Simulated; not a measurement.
**Quasiparticle gap of BAs (honeycomb monolayer)**

How far does one-shot GW move the PBE gap of BAs (honeycomb monolayer)?

Main program and level: unnamed code; PBE, then G0W0 on it, plane waves, PAW.

### 1. Set-up

The cell holds 2 atoms: 1 B and 1 As. Its edges and angles: a = 3.384 Å, b = 3.384 Å, c = 23.200 Å, α = 90.0°, β = 90.0°, γ = 120.0°. Vacuum lies along c.

The structure was relaxed with PBE. The runs that relaxed it are not among those shown. The default PAW set here is soft_2. Its files were made with PBE. The Coulomb interaction is cut off across the vacuum.

### 2. Bands along the symmetry lines

Levels along a band path, at the cheap level, show where the edges lie and whether the meshes to come will hold them.

This step: DFT, PBE, plane waves, PAW.

Input file input.yaml:

```yaml
crystal:
  lattice:
    - [3.3844929256, 0.0, 0.0]
    - [-1.6922464628, 2.9310568525, 0.0]
    - [0.0, 0.0, 23.2]
  atoms:
    - { symbol: B, position: [0.3333333333, 0.6666666667, 0.4998895178] }
    - { symbol: As, position: [0.6666666667, 0.3333333333, 0.5001104822] }
  periodic: [true, true, false]
kpoints:
  mp_grid: { grid: [6, 6, 1] }
  band_path:
    path:
      - [0, 0, 0]
      - [0.5, 0, 0]
      - [0.3333333333333, 0.3333333333333, 0]
      - [0, 0, 0]
    npoints: 10
hamiltonian:
  xc: pbe
scf:
  occupations: { method: fermi_dirac, width: 0.02 }
  n_extra_bands: 4
output:
  eigenvalues: true
  write_density: true
  write_potential: true
  elf: true
  volumetric_format: npy
```

Started as:

```
$ dft run input.yaml --threads 3 --pin off --max-ram 92160MiB --backend cuda --events-out ev --progress --plain --runs-dir out --devices 1 --max-vram 13GiB  # rebuilt from the run's record
```

Numbers of over 12 decimals in the logs are rounded to 6 here.

Log:

```text
scf.n_extra_bands = 4 over 9 filled bands (N_el = 18.0): the run solves 13 bands
GPUs: using 1 of 1 available (devices: 1).
Engine: dft, x86_64-unknown-linux-gnu
Pseudopotentials: kind: paw
Pseudopotential: B, paw, valence charge 3, recommended cutoff 420 eV (normal), B.paw
Pseudopotential: As, paw, valence charge 15, recommended cutoff 420 eV (normal), As.paw
Functional definition: PBE
  parameter kappa = 0.804
  parameter beta = 0.066725
  exchange = pbe_x(kappa = kappa, mu = beta*pi^2/3)
  correlation = pbe_c(beta = beta)
device memory: the entry about to start is reckoned to put 2.3 GiB on a device that reports 48.4 GiB free (of which the cap on the GPU budget leaves the run 13.0 GiB)
GPU FFT provider: cuFFT
GPU libraries: cuBLAS 13.8.2, cuFFT 12.4.0, cuSOLVER 12.3.4
Crystal: 2 atoms, lattice volume = 230.147 Å³
Basis set: ecut = 420 eV, 4517 PW (Γ)
Bands: 13, of which v1, the nominal top of the filled ones, is band 9 counted from 1 (8 counted from 0)
Symmetry: 6 space group operations
Space group: P3m1 (ITA 156), of the structure as read, at distance tolerance 6.1e-5 Å
k-points: 7 of 36 (time reversal used)
Non-local potential: B, projectors of the file, l = 0: 2, l = 1: 2, l = 2: 1
Non-local potential: As, projectors of the file, l = 0: 2, l = 1: 2, l = 2: 3, l = 3: 1
PAW form: soft (Blöchl's): semilocal exchange-correlation on the pseudo side does not see the compensation charge
PAW one-centre angular grid: B, 110 points (default); XC on 64 Gauss nodes
PAW one-centre angular grid: As, 590 points (default); XC on 64 Gauss nodes
Initial density: superposition of atomic densities (neutral atoms: chi_scale 0, normalization atom), corrected by the library's trained network
Initial wavefunctions: pseudopotential atomic-orbital guess
GPU buffer pool allocated for 92160 grid points (all kernels)
GPU transforms: local potential and band sums: pruned to the plane-wave sphere, on 24×24×160
Functional: x = pbe(κ = 0.804, μ = 0.219515), c = pbe(β = 0.066725)
SCF iter   1: F=—  HF=-5011.327697 eV  |F-HF|=—  |Δ(HF+E_count)|=         —  Δρ=7.76e-4  dr2=1.09e-3  ethr=1.77e-3  ⟨swp⟩=9.4  Hψ=719  notcnv=0
preconditioner: auto → none  [insulator: Δε(μ)=0.726 eV  Ē_g=10.943 eV  σ=0.020 eV  W_gap=1.00  n_scr=12 (ndim 8)  ℏωp=6.9 eV  f_vac=0.805  D(μ)=0.00/eV (n_scr^D=0)  ε∞_Penn≈1.4]
SCF iter   2: F=—  HF=-5011.328821 eV  |F-HF|=—  |Δ(HF+E_count)|=   1.12e-3  Δρ=3.20e-4  dr2=1.79e-4  ethr=6.06e-6  ⟨swp⟩=4.6  Hψ=314  notcnv=0
SCF iter   3: F=—  HF=-5011.329522 eV  |F-HF|=—  |Δ(HF+E_count)|=   7.01e-4  Δρ=1.32e-4  dr2=3.89e-5  ethr=9.96e-7  ⟨swp⟩=3.3  Hψ=171  notcnv=0
SCF iter   4: F=—  HF=-5011.329648 eV  |F-HF|=—  |Δ(HF+E_count)|=   1.26e-4  Δρ=1.62e-5  dr2=5.66e-7  ethr=2.16e-7  ⟨swp⟩=3.7  Hψ=209  notcnv=0
SCF iter   5: F=—  HF=-5011.329648 eV  |F-HF|=—  |Δ(HF+E_count)|=   1.30e-7  Δρ=6.31e-6  dr2=1.08e-7  ethr=3.15e-9  ⟨swp⟩=2.9  Hψ=199  notcnv=0
SCF iter   6: F=—  HF=-5011.329648 eV  |F-HF|=—  |Δ(HF+E_count)|=   9.76e-8  Δρ=3.17e-6  dr2=1.26e-7  ethr=5.56e-10  ⟨swp⟩=7.3  Hψ=366  notcnv=0
iter 7 met the thresholds in force, and the SCF goes on: an eigenvalue changes by 10.28 meV, over its tolerance of 10.00 meV (output.eigenvalues, Limitations)
SCF iter   7: F=-5011.329648 eV  HF=-5011.329648 eV  |F-HF|=2.29e-8  |Δ(HF+E_count)|=   5.25e-8  Δρ=1.31e-6  dr2=4.05e-9  ethr=5.56e-10  ⟨swp⟩=3.1  Hψ=309  notcnv=0
SCF iter   8: F=-5011.329648 eV  HF=-5011.329648 eV  |F-HF|=2.18e-9  |Δ(HF+E_count)|=   2.64e-8  Δρ=2.63e-7  dr2=1.13e-10  ethr=2.25e-11  ⟨swp⟩=3.4  Hψ=399  notcnv=0
SCF 1 converged in 8 iterations: F = -5011.329648 eV  dr2 = 1.13e-10
  greatest PAW one-centre occupation: 0.999 electrons in one spin orbital (limit 2), on the As atom at site 1 (counted from 0), in its partial waves of l = 2
device memory: the entry about to start is reckoned to put 1.1 GiB on a device that reports 48.6 GiB free (of which the cap on the GPU budget leaves the run 13.0 GiB)
NSCF: frozen V_eff on 31 k-points, pencils in batches of 32, up to order 60
WARN: The output density's exchange-correlation potential varies sharply where the density is thin. Do not read a vacuum level from v_tot or v_xc, or from such a field of the output density. On a cell that repeats whose density bears no net charge and no dipole along the vacuum's axis use v_es (v_loc + v_h of the components); under efield.dipole_correction with no amplitude use v_es + v_field, which holds any externa [...]
SCF converged after 8 iterations
an eigenvalue changed by more than its tolerance at an iteration that met the thresholds in force, so the SCF went on 1 time: the last check found none over its tolerance
Free energy (F): -5011.329648 eV
Harris-Foulkes:  -5011.329648 eV  (|F-HF|=2.18e-9)
Internal energy: -5011.329648 eV  (E = F + TS)
E sigma→0 (E₀):  -5011.329648 eV
Fermi energy:    -4.531093 eV
--- Per-component energies (eV) ---
  E_band       = -491.629319
  E_kinetic    = 149.298295
  E_local      = -17214.817377  (includes V_loc(G=0)·N_el)
  E_nonlocal   = -657.570604
  E_hartree    = 8559.767900
  E_xc         = -109.689388
  E_vxc        = -115.218052  (∫ρ·V_xc dr)
  E_paw        = -1915.182017  (= ΣΔE_a)
  E_vpaw       = 227.142203  (= ΣTr[D̂ρ^β])
  E_aug_tail   = 0.000004  (compensation charges beyond the density's cutoff)
  E_ewald      = 6176.863540
  E_smearing   = -0.000000  (= −TS)
  E_closure    = 0.000000  (closes the sum)
  Σ components = -5011.329648   (vs F -5011.329648, Δ=0.00e0)
--- Band table (eV; the first three rows and the last of 7) ---
  k-point 0: bands = [... 5 lower, -18.7268, -8.8248, -6.4474, -6.4474, -1.3037 (-1.3038°), -1.1152 (-1.1153°), -0.2589, -0.0926]
  k-point 1: bands = [... 5 lower, -18.3464, -8.4583, -8.3931, -7.1421, -1.2674 (-1.2674°), -0.7775 (-0.7777°), 0.2000, 0.9800]
  k-point 2: bands = [... 5 lower, -17.2868, -11.4522, -8.1194, -7.1683, -2.0915, -1.6149, 0.6112, 1.6443]
  k-point 6: bands = [... 5 lower, -15.8380, -12.8044, -10.8916, -4.9014, -4.1607, 1.5103, 1.6895, 3.5662]
  ° read free of the cell's end (the report's vacuum.weakly_bound_levels)
```

Run time: 7.4 s. Hardware: 1 × NVIDIA H100 80GB HBM3 (shared by 6 runs) with 3 threads of AMD EPYC 7R13 (Zen 3), shared host; peak memory 0.97 GiB.

Reading the cycles: dr2 is the Hartree energy of the density residual (eV), the measure of convergence; HF is the Harris–Foulkes estimate of the energy, which meets the free energy F at convergence.

Numbers from this step:

```yaml
filled_bands: 9
gap: 0.7407 eV
valence_top_at: K
conduction_bottom_at: K
least_direct_gap: 0.7407 eV
cell_height: 23.2 Å
thickness_between_outer_atoms: 0.005126 Å
ionisation_potential_top_face: 4.900 eV
electron_affinity_top_face: 4.159 eV
```

The gap is direct, at (0.333, 0.333, 0.000).

Electronic bands along the path, in eV, zero at the top of the highest nominally filled band:

```tsv
point	band 6	band 7	band 8	band 9	band 10	band 11	band 12	band 13
Γ	-13.83	-3.92	-1.55	-1.55	3.60	3.79	4.64	4.81
halfway	-12.98	-5.10	-2.97	-2.77	3.19	4.67	4.71	5.74
M	-11.43	-8.22	-3.60	-1.04	1.44	2.48	7.48	8.08
halfway	-11.23	-8.05	-4.88	-0.72	1.30	4.42	7.35	7.72
K	-10.94	-7.90	-5.99	0.00	0.74	6.41	6.59	8.47
halfway	-12.72	-5.49	-3.66	-2.66	4.16	4.59	5.06	5.99
Γ	-13.83	-3.92	-1.55	-1.55	3.60	3.79	4.64	4.81
```

The electronic bands as a text plot (rows in eV, shown from -8.0 to 4.8 only):

```
    4.5 |+++    ++++               +                +++++    ++++
    4.0 |+++++++    ++            +                 ++   ++++++++
    3.5 |+++  ++++              ++                ++         ++++
    2.9 |         ++++++       +
    2.4 |               +++++++                +++
    1.9 |                 ++                 ++
    1.3 |                   ++++++++++
    0.8 |                             +++++++
    0.3 |
   -0.3 |                            ********
   -0.8 |                   *********        **
   -1.3 |*                **                   ***              *
   -1.9 | ****        ****                        **       *****
   -2.4 |   ******  **                              **   ****
   -2.9 |         ****                                ***
   -3.5 |     ****    *********                     **   ****
   -4.0 |*****  **             ***                           ****
   -4.5 |                         *               **  ***
   -5.1 |         **               **          ***
   -5.6 |                            ***   ****     **
   -6.1 |           **                  ***       **
   -6.7 |             **
   -7.2 |                                      ***
   -7.7 |               **          ***********
         Γ                   M           K                      Γ
```

Electrostatic potential energy in the ca plane at fractional y = 0.333, with atoms of As within 0.2 Å of it. With pseudopotentials it is smooth inside the atoms' cores, unlike the true potential.

Ten even steps from '0' (-18 eV) to '9' (0 eV), each cell a mean:
```
99999999999999999998410047999999999999999999
99999999999999999986025205899999999999999999
99999999999999999984079804899999999999999999
99999999999999999985059605899999999999999999
99999999999999999997201027999999999999999999
99999999999999999998632368999999999999999999
99999999999999999999765679999999999999999999
99999999999999999999866689999999999999999999
99999999999999999998765578999999999999999999
```
Columns run along c (16.0 Å, from fractional 0.16 to 0.84 of the cell; values clipped at the 3rd and 97th percentile), rows up along a (3.4 Å). Atoms in or near the plane, at fractional coordinates: As at (0.50, 0.67).

Valence density in the ca plane at fractional y = 0.333, with atoms of As within 0.2 Å of it. It is the smooth field of the valence electrons, not physical close to the nuclei.

Ten steps, logarithmic in the rise over the least value, from '0' (0 e/Å³) to '9' (24 e/Å³), each cell a mean:
```
00000000000000000001123321000000000000000000
00000000000000000001367631000000000000000000
00000000000000000001489841000000000000000000
00000000000000000001379731000000000000000000
00000000000000000001245421000000000000000000
00000000000000000000122210000000000000000000
00000000000000000000111110000000000000000000
00000000000000000000111110000000000000000000
00000000000000000000112110000000000000000000
```
Columns run along c (16.0 Å, from fractional 0.16 to 0.84 of the cell), rows up along a (3.4 Å). Atoms in or near the plane, at fractional coordinates: As at (0.50, 0.67).

[end of part 1 of 2]

[Paths, hosts, dates, memory and timing lines, banners, echoed tables and standing remarks are left out of the program output.]

[Logs are printed without paths, hosts, clocks, repeated set-up lines and the standing remarks that a program may print on its own settings, such as how far it seeks lower states.]

[Runs of the session that timed out or met a known fault of the program may be left out.]

[Cells called generated may have been cut or substituted from an entry of the Crystallography Open Database or the Materials Project.]

[Hosts, paths, dates, database ids (printed as entryN), source tags and the programs' standing remarks are cut or masked in the printed files.]
